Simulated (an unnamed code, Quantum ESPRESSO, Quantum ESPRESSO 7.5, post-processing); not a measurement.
**Ti2NO2 MXene, 1 layer in an electric field**

How does Ti2NO2 MXene, 1 layer respond to a gate-like field without added charge?

Method: plane-wave DFT, PBE, GBRV ultrasoft pseudopotentials (geometry and cross-check by the unnamed code with PAW datasets; geometry under PBE), in Quantum ESPRESSO 7.5.

Report form: the programs' logs are mostly left out.

## (1) Set-up

The cell holds 5 atoms: 2 O, 2 Ti and 1 N. Cell: a = 3.029 Å, b = 3.029 Å, c = 21.716 Å, α = 90.0°, β = 90.0°, γ = 120.0°. It derives from Ti2NO2. Vacuum lies along c.

This run has no spin polarisation although its electron count is odd. A spin-polarised state was not tried and may lie lower.

## (2) Geometry from the unnamed code

A relaxation in the unnamed code fixes the structure of this slab for the runs on it.

input.yaml reads:

```yaml
crystal:
  lattice:
    - [3.02874, 0.0, 0.0]
    - [-1.51437, 2.6229657815, 0.0]
    - [0.0, 0.0, 21.715841334]
  atoms:
    - { symbol: O, position: [0.3333333333, 0.6666666667, 0.391419327] }
    - { symbol: Ti, position: [0.6666666667, 0.3333333333, 0.4449682795] }
    - { symbol: "N", position: [0.0, 0.0, 0.5] }
    - { symbol: Ti, position: [0.3333333333, 0.6666666667, 0.5550317205] }
    - { symbol: O, position: [0.6666666667, 0.3333333333, 0.608580673] }
kpoints:
  mp_grid: { grid: [12, 12, 1] }
hamiltonian:
  xc: pbe
scf:
  occupations: { method: fermi_dirac, width: 0.05 }
  convergence: { dr2_threshold: 1.0e-08 }
efield:
  axis: 3
  dipole_correction: true
  ramp_position: 0.97
  ramp_width: 0.04
relax:
  f_tol: 0.01
  cell: { fix: [c, alpha, beta] }
output:
  write_potential: true
  write_density: true
  volumetric_format: npy
```

Command:

```console
$ dft run input.yaml --threads 4 --pin off --max-ram 8192MiB --backend cpu --events-out ev --progress --plain --runs-dir out
```

Elapsed: 26 s, on 4 threads of Arm Neoverse V1, shared host; peak memory 0.47 GiB.

Step by step:

| step | energy less that of the first step (eV) | largest force component (eV/Å) | pressure (GPa) | volume (Å³) |
| --- | --- | --- | --- | --- |
| 1 | 0.0000 | 3.8470 | -4.47 | 172.52 |
| 2 | -0.7846 | 0.7979 | -1.47 | 171.60 |
| 3 | -0.8188 | 0.3422 | 0.46 | 167.41 |
| 4 | -0.8248 | 0.0447 | 0.08 | 169.41 |
| 5 | -0.8254 | 0.0340 | -0.04 | 169.20 |
| 6 | -0.8254 | 0.0033 | 0.00 | 169.22 |
| 7* | -0.8218 | 0.0031 | -0.04 | 169.22 |
| 8 | -0.8220 | 0.0009 | -0.01 | 169.11 |
| 9* | -0.8219 | 0.0010 | -0.01 | 169.11 |

Relaxation steps marked * repeat the geometry before them on a plane-wave basis chosen anew for their cell, so energy and pressure can jump there.

| cell as run | before | after | change |
| --- | --- | --- | --- |
| a (Å) | 3.029 | 2.999 | -1.0 % |
| b (Å) | 3.029 | 2.999 | -1.0 % |

The atoms that moved most (Å, along periodic axes as changes of fractional coordinates times the final cell, across vacuum about the mean position):

| atom | dx | dy | dz | length |
| --- | --- | --- | --- | --- |
| O5 | 0.000 | 0.000 | -0.150 | 0.150 |
| O1 | 0.000 | 0.000 | 0.150 | 0.150 |
| Ti4 | 0.000 | 0.000 | 0.071 | 0.071 |
| Ti2 | 0.000 | 0.000 | -0.071 | 0.071 |

Final coordinates:

```xyz
5
Lattice="2.9987 0.0000 0.0000 -1.4993 2.5969 0.0000 0.0000 0.0000 21.7158" Properties=species:S:1:pos:R:3
O     0.0000    1.7313    8.6504
Ti    1.4993    0.8656    9.5915
N     0.0000    0.0000   10.8579
Ti    0.0000    1.7313   12.1243
O     1.4993    0.8656   13.0654
```

Numbers from this step:

- free energy: -6525.2690 eV
- energy at zero smearing: -6525.2556 eV
- smearing term TS: 0.02675 eV
- Fermi energy: -0.04908 eV
- symmetry operations: 6
- work function of the upper face: 5.719 eV
- work function of the lower face: 5.719 eV
- dipole along the normal: 4.33e-7 e·Å

## (3) Self-consistent run: no field

The zero-field run is the reference. tefield and dipfield are on already, so that all runs share k-points and boundary.

Level of this step: plane-wave DFT, PBE, GBRV ultrasoft pseudopotentials (Quantum ESPRESSO 7.5).

f0.in reads:

```
&control
  prefix = 'f0'
  outdir = './out'
  pseudo_dir = './pseudo'
  calculation = 'scf'
  tprnfor = .true.
  tefield = .true.
  dipfield = .true.
/
&system
  ibrav = 0
  nat = 5
  ntyp = 3
  ecutwfc = 40
  ecutrho = 200
  occupations = 'smearing'
  smearing = 'fd'
  degauss = 0.004
  edir = 3
  emaxpos = 0.97
  eopreg = 0.04
  eamp = 0.0
/
&electrons
  conv_thr = 1e-09
  mixing_beta = 0.4
  electron_maxstep = 120
  mixing_mode = 'plain'
/
ATOMIC_SPECIES
  O   15.9990  o_pbe_v1.2.uspp.F.UPF
  Ti  47.8670  ti_pbe_v1.4.uspp.F.UPF
  N   14.0070  n_pbe_v1.2.uspp.F.UPF
CELL_PARAMETERS angstrom
  2.99865505084287 -0.00000000000000 0.00000000000000
  -1.49932752542144 2.59691145121644 -0.00000000000000
  0.00000000000000 -0.00000000000000 21.71584133400000
ATOMIC_POSITIONS crystal
  O   0.333333333333 0.666666666667 0.398344859089
  Ti  0.666666666667 0.333333333333 0.441682227255
  N   -0.000000000000 -0.000000000000 0.499999999493
  Ti  0.333333333333 0.666666666667 0.558317773353
  O   0.666666666667 0.333333333333 0.601655140810
K_POINTS automatic
  12 12 1 0 0 0
```

Command:

```console
$ OMP_NUM_THREADS=1 mpirun -n 4 pw.x -nk 4 -in f0.in > f0.out
```

Read from the output:

```
free energy             : -4406.0088 eV
energy at zero smearing : -4405.9930 eV
Fermi energy            : -0.0512 eV
dipole along the normal : 0 e·Å
```

The run needed 16 iterations to bring the estimated error under 1e-09 Ry; the largest force on any atom, held or free, is 0.03 eV/Å.

## (4) Electrostatic potential

The vacuum level is read from the electrostatic potential (plot_num = 11), averaged over planes.

f0.pot.in reads:

```
&inputpp
  prefix = 'f0'
  outdir = './out'
  filplot = 'f0.pot.dat'
  plot_num = 11
/
```

Command:

```console
$ OMP_NUM_THREADS=1 mpirun -n 4 pp.x -in f0.pot.in > f0.pot.out
```

This step gave:

| Item | Value |
| --- | --- |
| work function of the upper face | 5.726 eV |
| slope of the potential above | 9.25e-6 eV/Å |
| upper vacuum line continued to the top atoms, over the Fermi level | 5.726 eV |
| work function of the lower face | 5.726 eV |
| slope of the potential below | -5.55e-6 eV/Å |
| lower vacuum line continued to the bottom atoms, over the Fermi level | 5.726 eV |

The vacuum is flat to 0.1 meV/Å, so its level is well defined. Inside the slab the curve depends on the local part of the pseudopotentials; only the vacuum level has a meaning of its own.

## (5) Band structure: no field

The density is frozen and the levels are solved along a path.

f0.bands.in, as its differences from the input of step 3:

```diff
@@ -1,7 +1,6 @@
 &control
-  prefix = 'f0'
+  prefix = 'f0.bands'
   outdir = './out'
   pseudo_dir = './pseudo'
-  calculation = 'scf'
-  tprnfor = .true.
+  calculation = 'bands'
   tefield = .true.
@@ -22,8 +21,9 @@
   eamp = 0.0
+  nbnd = 26
 /
 &electrons
-  conv_thr = 1e-09
+  conv_thr = 1e-07
   mixing_beta = 0.4
   electron_maxstep = 120
-  mixing_mode = 'plain'
+  mixing_mode = 'local-TF'
 /
@@ -43,3 +43,7 @@
   O   0.666666666667 0.333333333333 0.601655140810
-K_POINTS automatic
-  12 12 1 0 0 0
+K_POINTS crystal_b
+4
+  0.0000000000 0.0000000000 0.0000000000 14
+  0.5000000000 0.0000000000 0.0000000000 14
+  0.3333333333 0.3333333333 0.0000000000 14
+  0.0000000000 0.0000000000 0.0000000000 1
```

Command:

```console
$ cp -r out/f0.save out/f0.bands.save
$ cp out/f0.xml out/f0.bands.xml
$ OMP_NUM_THREADS=1 mpirun -n 4 pw.x -nk 4 -in f0.bands.in > f0.bands.out
```

Band numbers count within the set of bands kept for display. Electronic bands along the path, in eV, zero at the Fermi level; # counts the bands kept:

| point | #6 | #7 | #8 | #9 | #10 | #11 | #12 | #13 |
| --- | --- | --- | --- | --- | --- | --- | --- | --- |
| Γ | -4.96 | -2.77 | -2.27 | -2.27 | 0.02 | 0.02 | 0.77 | 0.94 |
| halfway | -4.75 | -4.05 | -3.33 | -2.83 | -0.17 | 0.87 | 1.09 | 1.55 |
| M | -4.47 | -4.43 | -3.46 | -3.33 | -0.38 | 1.02 | 1.56 | 1.78 |
| halfway | -4.50 | -4.28 | -3.91 | -3.37 | 0.12 | 1.03 | 1.29 | 1.73 |
| K | -4.42 | -4.42 | -3.77 | -3.77 | 0.55 | 0.96 | 0.96 | 1.75 |
| halfway | -4.54 | -3.92 | -3.87 | -2.95 | 0.06 | 0.88 | 1.34 | 1.38 |
| Γ | -4.96 | -2.77 | -2.27 | -2.27 | 0.02 | 0.02 | 0.77 | 0.94 |

## (6) Self-consistent run: field 0.1 V/Å

eamp is the field in Hartree atomic units (1 a.u. = 51.42 V/Å). With dipfield on, it is the field in the vacuum beside an isolated sheet. The run starts from the density of the one before.

f1.in, as its differences from the input of step 3:

```diff
@@ -1,3 +1,3 @@
 &control
-  prefix = 'f0'
+  prefix = 'f1'
   outdir = './out'
@@ -21,3 +21,3 @@
   eopreg = 0.04
-  eamp = 0.0
+  eamp = 0.00194469
 /
@@ -28,2 +28,3 @@
   mixing_mode = 'plain'
+  startingpot = 'file'
 /
```

Command:

```console
$ cp -r out/f0.save out/f1.save
$ OMP_NUM_THREADS=1 mpirun -n 4 pw.x -nk 4 -in f1.in > f1.out
```

This step gave:

| Item | Value |
| --- | --- |
| free energy | -4406.0099 eV |
| energy at zero smearing | -4405.9942 eV |
| Fermi energy | -0.0352 eV |
| dipole along the normal | 0.02351 e·Å |

The dipole goes from 0.0000 to 0.0235 e Å, 0.2351 e Å per V/Å.

## (7) Potential by pp.x

f1.pot.in reads:

```
&inputpp
  prefix = 'f1'
  outdir = './out'
  filplot = 'f1.pot.dat'
  plot_num = 11
/
```

Command:

```console
$ OMP_NUM_THREADS=1 mpirun -n 4 pp.x -in f1.pot.in > f1.pot.out
```

Read from the output:

```
slope of the potential above                                          : 0.1000 eV/Å
upper vacuum line continued to the top atoms, over the Fermi level    : 5.674 eV
slope of the potential below                                          : 0.09999 eV/Å
lower vacuum line continued to the bottom atoms, over the Fermi level : 5.778 eV
```

The slope in the vacuum is 0.100 eV/Å for an applied 0.10 V/Å, as it should be.

## (8) SCF with pw.x: field 0.2 V/Å

f2.in, as its differences from the input of step 6:

```diff
@@ -1,3 +1,3 @@
 &control
-  prefix = 'f1'
+  prefix = 'f2'
   outdir = './out'
@@ -21,3 +21,3 @@
   eopreg = 0.04
-  eamp = 0.00194469
+  eamp = 0.00388938
 /
```

Command:

```console
$ cp -r out/f0.save out/f2.save
$ OMP_NUM_THREADS=1 mpirun -n 4 pw.x -nk 4 -in f2.in > f2.out
```

Read from the output:

```
free energy             : -4406.0135 eV
energy at zero smearing : -4405.9977 eV
Fermi energy            : -0.0195 eV
dipole along the normal : 0.04705 e·Å
```

The dipole goes from 0.0000 to 0.0471 e Å, 0.2353 e Å per V/Å.

## (9) Electrostatic potential

f2.pot.in reads:

```
&inputpp
  prefix = 'f2'
  outdir = './out'
  filplot = 'f2.pot.dat'
  plot_num = 11
/
```

Command:

```console
$ OMP_NUM_THREADS=1 mpirun -n 4 pp.x -in f2.pot.in > f2.pot.out
```

Read from the output:

- slope of the potential above: 0.2000 eV/Å
- upper vacuum line continued to the top atoms, over the Fermi level: 5.622 eV
- slope of the potential below: 0.2000 eV/Å
- lower vacuum line continued to the bottom atoms, over the Fermi level: 5.832 eV

The slope in the vacuum is 0.200 eV/Å for an applied 0.20 V/Å, as it should be.

## (10) Bands along a path: field 0.2 V/Å

f2.bands.in, as its differences from the input of step 5:

```diff
@@ -1,3 +1,3 @@
 &control
-  prefix = 'f0.bands'
+  prefix = 'f2.bands'
   outdir = './out'
@@ -20,3 +20,3 @@
   eopreg = 0.04
-  eamp = 0.0
+  eamp = 0.00388938
   nbnd = 26
```

Command:

```console
$ cp -r out/f2.save out/f2.bands.save
$ cp out/f2.xml out/f2.bands.xml
$ OMP_NUM_THREADS=1 mpirun -n 4 pw.x -nk 4 -in f2.bands.in > f2.bands.out
```

Band numbers count within the set of bands kept for display. Electronic bands along the path, in eV, zero at the Fermi level; # counts the bands kept:

| point | #6 | #7 | #8 | #9 | #10 | #11 | #12 | #13 |
| --- | --- | --- | --- | --- | --- | --- | --- | --- |
| Γ | -4.96 | -2.77 | -2.27 | -2.27 | 0.02 | 0.02 | 0.77 | 0.94 |
| halfway | -4.75 | -4.05 | -3.33 | -2.83 | -0.17 | 0.87 | 1.09 | 1.55 |
| M | -4.48 | -4.42 | -3.46 | -3.33 | -0.38 | 1.02 | 1.56 | 1.78 |
| halfway | -4.51 | -4.28 | -3.91 | -3.37 | 0.12 | 1.03 | 1.29 | 1.73 |
| K | -4.43 | -4.40 | -3.79 | -3.75 | 0.55 | 0.95 | 0.96 | 1.75 |
| halfway | -4.54 | -3.92 | -3.87 | -2.95 | 0.05 | 0.88 | 1.34 | 1.38 |
| Γ | -4.96 | -2.77 | -2.27 | -2.27 | 0.02 | 0.02 | 0.77 | 0.94 |

Upper empty bands that drop with the field can be states of the vacuum, held by the sawtooth; they depend on the cell's width.

## (11) SCF with pw.x: field 0.4 V/Å

f3.in, as its differences from the input of step 8:

```diff
@@ -1,3 +1,3 @@
 &control
-  prefix = 'f2'
+  prefix = 'f3'
   outdir = './out'
@@ -21,3 +21,3 @@
   eopreg = 0.04
-  eamp = 0.00388938
+  eamp = 0.00777876
 /
```

Command:

```console
$ cp -r out/f0.save out/f3.save
$ OMP_NUM_THREADS=1 mpirun -n 4 pw.x -nk 4 -in f3.in > f3.out
```

Read from the output:

```
free energy             : -4406.0276 eV
energy at zero smearing : -4406.0118 eV
Fermi energy            : 0.0103 eV
dipole along the normal : 0.09410 e·Å
```

The dipole goes from 0.0000 to 0.0941 e Å, 0.2353 e Å per V/Å.

## (12) Potential by pp.x

f3.pot.in reads:

```
&inputpp
  prefix = 'f3'
  outdir = './out'
  filplot = 'f3.pot.dat'
  plot_num = 11
/
```

Command:

```console
$ OMP_NUM_THREADS=1 mpirun -n 4 pp.x -in f3.pot.in > f3.pot.out
```

Read from the output:

| Item | Value |
| --- | --- |
| slope of the potential above | 0.4000 eV/Å |
| upper vacuum line continued to the top atoms, over the Fermi level | 5.520 eV |
| slope of the potential below | 0.4000 eV/Å |
| lower vacuum line continued to the bottom atoms, over the Fermi level | 5.941 eV |

The slope in the vacuum is 0.400 eV/Å for an applied 0.40 V/Å, as it should be.

Each curve counts from the Fermi level of its own run.

The potential energy (potential at 0 V/Å) oscillates, so the rows of the table below give means over windows of 2 Å about each position, cut where the curve ends. Its maxima inside the range that stand out by 2 % of the span (Å: eV): 10.4: -7.03, 11.3: -7.03. Its minima: 9.6: -20.0, 10.9: -11.5, 12.1: -20.0.

The runs together. The potential energy by z; means over each step:

| z (Å) | potential at 0 V/Å (eV) | potential at 0.1 V/Å (eV) | potential at 0.2 V/Å (eV) | potential at 0.4 V/Å (eV) |
| --- | --- | --- | --- | --- |
| 0 | 5.73 | 5.01 | 4.29 | 2.86 |
| 2 | 5.73 | 5.11 | 4.50 | 3.28 |
| 4 | 5.73 | 5.31 | 4.90 | 4.08 |
| 6 | 5.72 | 5.50 | 5.29 | 4.87 |
| 8 | -0.608 | -0.652 | -0.697 | -0.785 |
| 10 | -13.3 | -13.3 | -13.3 | -13.3 |
| 12 | -13.4 | -13.4 | -13.4 | -13.4 |
| 14 | 1.89 | 1.95 | 2.01 | 2.14 |
| 16 | 5.72 | 5.96 | 6.21 | 6.69 |
| 18 | 5.73 | 6.17 | 6.61 | 7.49 |
| 20 | 5.73 | 6.37 | 7.01 | 8.29 |

## (13) Bands along a path: field 0.4 V/Å

f3.bands.in, as its differences from the input of step 10:

```diff
@@ -1,3 +1,3 @@
 &control
-  prefix = 'f2.bands'
+  prefix = 'f3.bands'
   outdir = './out'
@@ -20,3 +20,3 @@
   eopreg = 0.04
-  eamp = 0.00388938
+  eamp = 0.00777876
   nbnd = 26
```

Command:

```console
$ cp -r out/f3.save out/f3.bands.save
$ cp out/f3.xml out/f3.bands.xml
$ OMP_NUM_THREADS=1 mpirun -n 4 pw.x -nk 4 -in f3.bands.in > f3.bands.out
```

Band numbers count within the set of bands kept for display. The electronic bands at the labelled points (eV, zero at the Fermi level; # counts the bands kept):

| point | #6 | #7 | #8 | #9 | #10 | #11 | #12 | #13 |
| --- | --- | --- | --- | --- | --- | --- | --- | --- |
| Γ | -4.96 | -2.77 | -2.27 | -2.27 | 0.02 | 0.02 | 0.77 | 0.94 |
| halfway | -4.75 | -4.05 | -3.33 | -2.83 | -0.17 | 0.87 | 1.09 | 1.55 |
| M | -4.51 | -4.40 | -3.46 | -3.33 | -0.38 | 1.02 | 1.56 | 1.78 |
| halfway | -4.51 | -4.27 | -3.91 | -3.37 | 0.12 | 1.03 | 1.29 | 1.73 |
| K | -4.45 | -4.39 | -3.81 | -3.73 | 0.55 | 0.94 | 0.97 | 1.75 |
| halfway | -4.54 | -3.93 | -3.86 | -2.95 | 0.06 | 0.88 | 1.34 | 1.38 |
| Γ | -4.96 | -2.77 | -2.27 | -2.27 | 0.02 | 0.02 | 0.77 | 0.94 |

Upper empty bands that drop with the field can be states of the vacuum, held by the sawtooth; they depend on the cell's width.

## (14) Density by pp.x

plot_num = 0 writes the valence density.

f0.rho.in reads:

```
&inputpp
  prefix = 'f0'
  outdir = './out'
  filplot = 'f0.rho.dat'
  plot_num = 0
/
```

Command:

```console
$ OMP_NUM_THREADS=1 mpirun -n 4 pp.x -in f0.rho.in > f0.rho.out
```

Read from the output:

* electrons by integration: 41.00 e

The valence density, planar mean oscillates, so the rows of the table below give means over windows of 0.5 Å about each position, cut where the curve ends. Its maxima inside the range that stand out by 2 % of the span (Å: e/Å³): 8.71: 0.987, 9.39: 1.41, 10.86: 0.743, 12.33: 1.41, 13.01: 0.987. Its minima: 8.94: 0.956, 10.29: 0.555, 11.42: 0.555, 12.78: 0.956.

Mean over planes. Valence density, planar mean against z; means over each step:

| z (Å) | valence density, planar mean (e/Å³) |
| --- | --- |
| 5.5 | 2.8e-5 |
| 6.0 | 1.6e-4 |
| 6.5 | 9.2e-4 |
| 7.0 | 0.00554 |
| 7.5 | 0.0370 |
| 8.0 | 0.239 |
| 8.5 | 0.822 |
| 9.0 | 1.03 |
| 9.5 | 1.37 |
| 10.0 | 0.964 |
| 10.5 | 0.634 |
| 11.0 | 0.703 |
| 11.5 | 0.684 |
| 12.0 | 1.31 |
| 12.5 | 1.20 |
| 13.0 | 0.950 |
| 13.5 | 0.475 |
| 14.0 | 0.0847 |
| 14.5 | 0.0122 |
| 15.0 | 0.00200 |
| 15.5 | 3.3e-4 |
| 16.0 | 5.9e-5 |

Valence density in the ca plane at fractional y = 0.333, with atoms of Ti and O within 0.2 Å of it. It is the smooth field of the valence electrons, not physical close to the nuclei.

Ten steps, logarithmic in the rise over the least value, from '0' (0.0 e/Å³) to '9' (7.2 e/Å³), each cell a mean:
```
00000000000000001246764333234664210000000000
00000000000000001259996322246897410000000000
00000000000000000269997322247998420000000000
00000000000000001258996322246886310000000000
00000000000000012335654333334554200000000000
00000000000000012444333444444322100000000000
00000000000000013444333444454321000000000000
00000000000000012343333444344332100000000000
```
Columns run along c (16.0 Å, from fractional 0.10 to 0.84 of the cell), rows up along a (3.0 Å). Atoms in or near the plane, at fractional coordinates: Ti at (0.44, 0.67), O at (0.60, 0.67).

The density integrates to 41.000 electrons, as the 41 of the input ask.

## (15) Valence density

f2.rho.in reads:

```
&inputpp
  prefix = 'f2'
  outdir = './out'
  filplot = 'f2.rho.dat'
  plot_num = 0
/
```

Command:

```console
$ OMP_NUM_THREADS=1 mpirun -n 4 pp.x -in f2.rho.in > f2.rho.out
```

## (16) Charge moved by a field of 0.2 V/Å

Read from the output:

- largest charge moved across a plane: 0.001108 e/Å²
- dipole step: -1.093 eV

The planar mean oscillates, so the rows of the table below give means over windows of 1 Å about each position, cut where the curve ends. Its maxima inside the range that stand out by 2 % of the span (Å: e/Å³): 8.0: 7.7e-4, 8.8: 4.0e-4, 10.2: 1.3e-4, 12.0: 4.8e-5, 13.1: -3.3e-4. Its minima: 8.6: 3.3e-4, 9.7: -5.0e-5, 11.5: -1.3e-4, 12.9: -4.0e-4, 13.7: -7.8e-4.

The planar mean by z; means over each step:

| z (Å) | planar mean (e/Å³) |
| --- | --- |
| 3 | 9.4e-9 |
| 4 | 1.1e-7 |
| 5 | 1.4e-6 |
| 6 | 1.8e-5 |
| 7 | 1.8e-4 |
| 8 | 6.2e-4 |
| 9 | 2.3e-4 |
| 10 | 5.0e-5 |
| 11 | -2.9e-5 |
| 12 | -3.6e-5 |
| 13 | -3.7e-4 |
| 14 | -5.6e-4 |
| 15 | -9.4e-5 |
| 16 | -7.6e-6 |
| 17 | -5.2e-7 |
| 18 | -3.6e-8 |

Table of running integral, electrons below z by z:

| z (Å) | running integral, electrons below z (e/Å²) |
| --- | --- |
| 4 | 4.0e-8 |
| 5 | 4.8e-7 |
| 6 | 6.1e-6 |
| 7 | 7.4e-5 |
| 8 | 5.6e-4 |
| 9 | 0.00101 |
| 10 | 0.00105 |
| 11 | 0.00111 |
| 12 | 0.00105 |
| 13 | 8.7e-4 |
| 14 | 2.7e-4 |
| 15 | 2.6e-5 |
| 16 | 1.8e-6 |
| 17 | 1.2e-7 |
| 18 | 8.6e-9 |

## (17) Polarisability from the dipole between 0 and 0.1 V/A

This step gave:

| Property | Result |
| --- | --- |
| change of slope in the vacuum | 0.10000 eV/Å |
| polarisability a cell | 3.385 Å³ |
| sheet polarisability 4πα/A | 5.462 Å |

Table of change of the potential energy, second field less first by z:

| z (Å) | change of the potential energy, second field less first (eV) |
| --- | --- |
| 0 | -0.406 |
| 1 | -0.713 |
| 2 | -0.613 |
| 3 | -0.513 |
| 4 | -0.413 |
| 5 | -0.313 |
| 6 | -0.213 |
| 7 | -0.115 |
| 8 | -0.0358 |
| 9 | -0.00761 |
| 10 | -0.00155 |
| 11 | -6.8e-6 |
| 12 | 0.00298 |
| 13 | 0.0113 |
| 14 | 0.0536 |
| 15 | 0.142 |
| 16 | 0.241 |
| 17 | 0.341 |
| 18 | 0.441 |
| 19 | 0.541 |
| 20 | 0.641 |
| 21 | 0.741 |

## (18) Dipole against field

Dipole along the normal, dipole moment against applied field:

| applied field (V/Å) | dipole along the normal, dipole moment (e·Å) |
| --- | --- |
| 0.000 | 0 |
| 0.100 | 0.0235 |
| 0.200 | 0.0471 |
| 0.400 | 0.0941 |

(Part 1 of 2 ends here.)

[Logs are printed without paths, hosts, clocks, repeated set-up lines and the standing remarks that a program may print on its own settings, such as how far it seeks lower states.]

[Hosts, paths, dates, database ids (printed as entryN), source tags and the programs' standing remarks are cut or masked in the printed files.]

[Maps of the electrostatic potential energy from the unnamed code leave out the sawtooth potential of an applied field or a dipole correction, so their vacuum need not be flat; planar profiles and work functions include it.]
